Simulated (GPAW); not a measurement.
Records of electronic-structure calculations.

```
! title: A Mo chain with one Ti atom in line: transmission at several levels
! method: GPAW LCAO, PAW setups; Landauer transmission from Green's functions with principal layers (ASE), zero bias (and 1 further level or step)
! program: GPAW 26.7.0
! settings of one run: DZP basis, PBE, grid spacing 0.2 Å, smearing width 0.1 eV, energies (-2, 2, 0.05) eV, broadening 0.0001 eV, 1×1×3 SCF mesh, 10 k-points along the leads, period 11.25 Å, temperature 200 K, bias (0.1, 0.2, 0.5, 1, 1.5, 2) V
! cost: 6 runs, 13 min in all on 1 thread of Arm Neoverse V2, shared host (the runs of this entry)
! notes: The geometry was built from estimated bond lengths and not relaxed, so the numbers describe this model structure. The run had no spin polarisation, so a magnetic state, which chains and small molecules with open shells often have, wasn’t tested. The currents use the zero-bias T(E) throughout, which holds only while the bias is small against the distance to the nearest feature.
! conductance: 4.64 G₀
! transmission at the Fermi level, mean of the spins: 4.64
! thermopower: about 0 (under 1.5 μV/K)
CELL_PARAMETERS angstrom
9.00000 0.00000 0.00000
0.00000 9.00000 0.00000
0.00000 0.00000 33.68840
ATOMIC_POSITIONS crystal
Mo 0.50000 0.50000 0.03339
Mo 0.50000 0.50000 0.10018
Mo 0.50000 0.50000 0.16697
Mo 0.50000 0.50000 0.23376
Mo 0.50000 0.50000 0.30055
Mo 0.50000 0.50000 0.36734
Mo 0.50000 0.50000 0.43413
Ti 0.50000 0.50000 0.50000
Mo 0.50000 0.50000 0.56587
Mo 0.50000 0.50000 0.63266
Mo 0.50000 0.50000 0.69945
Mo 0.50000 0.50000 0.76624
Mo 0.50000 0.50000 0.83303
Mo 0.50000 0.50000 0.89982
Mo 0.50000 0.50000 0.96661
```

[Logs are printed without paths, hosts, clocks, repeated set-up lines and the standing remarks that a program may print on its own settings, such as how far it seeks lower states.]

[Hosts, paths, dates, database ids (printed as entryN), source tags and the programs' standing remarks are cut or masked in the printed files.]
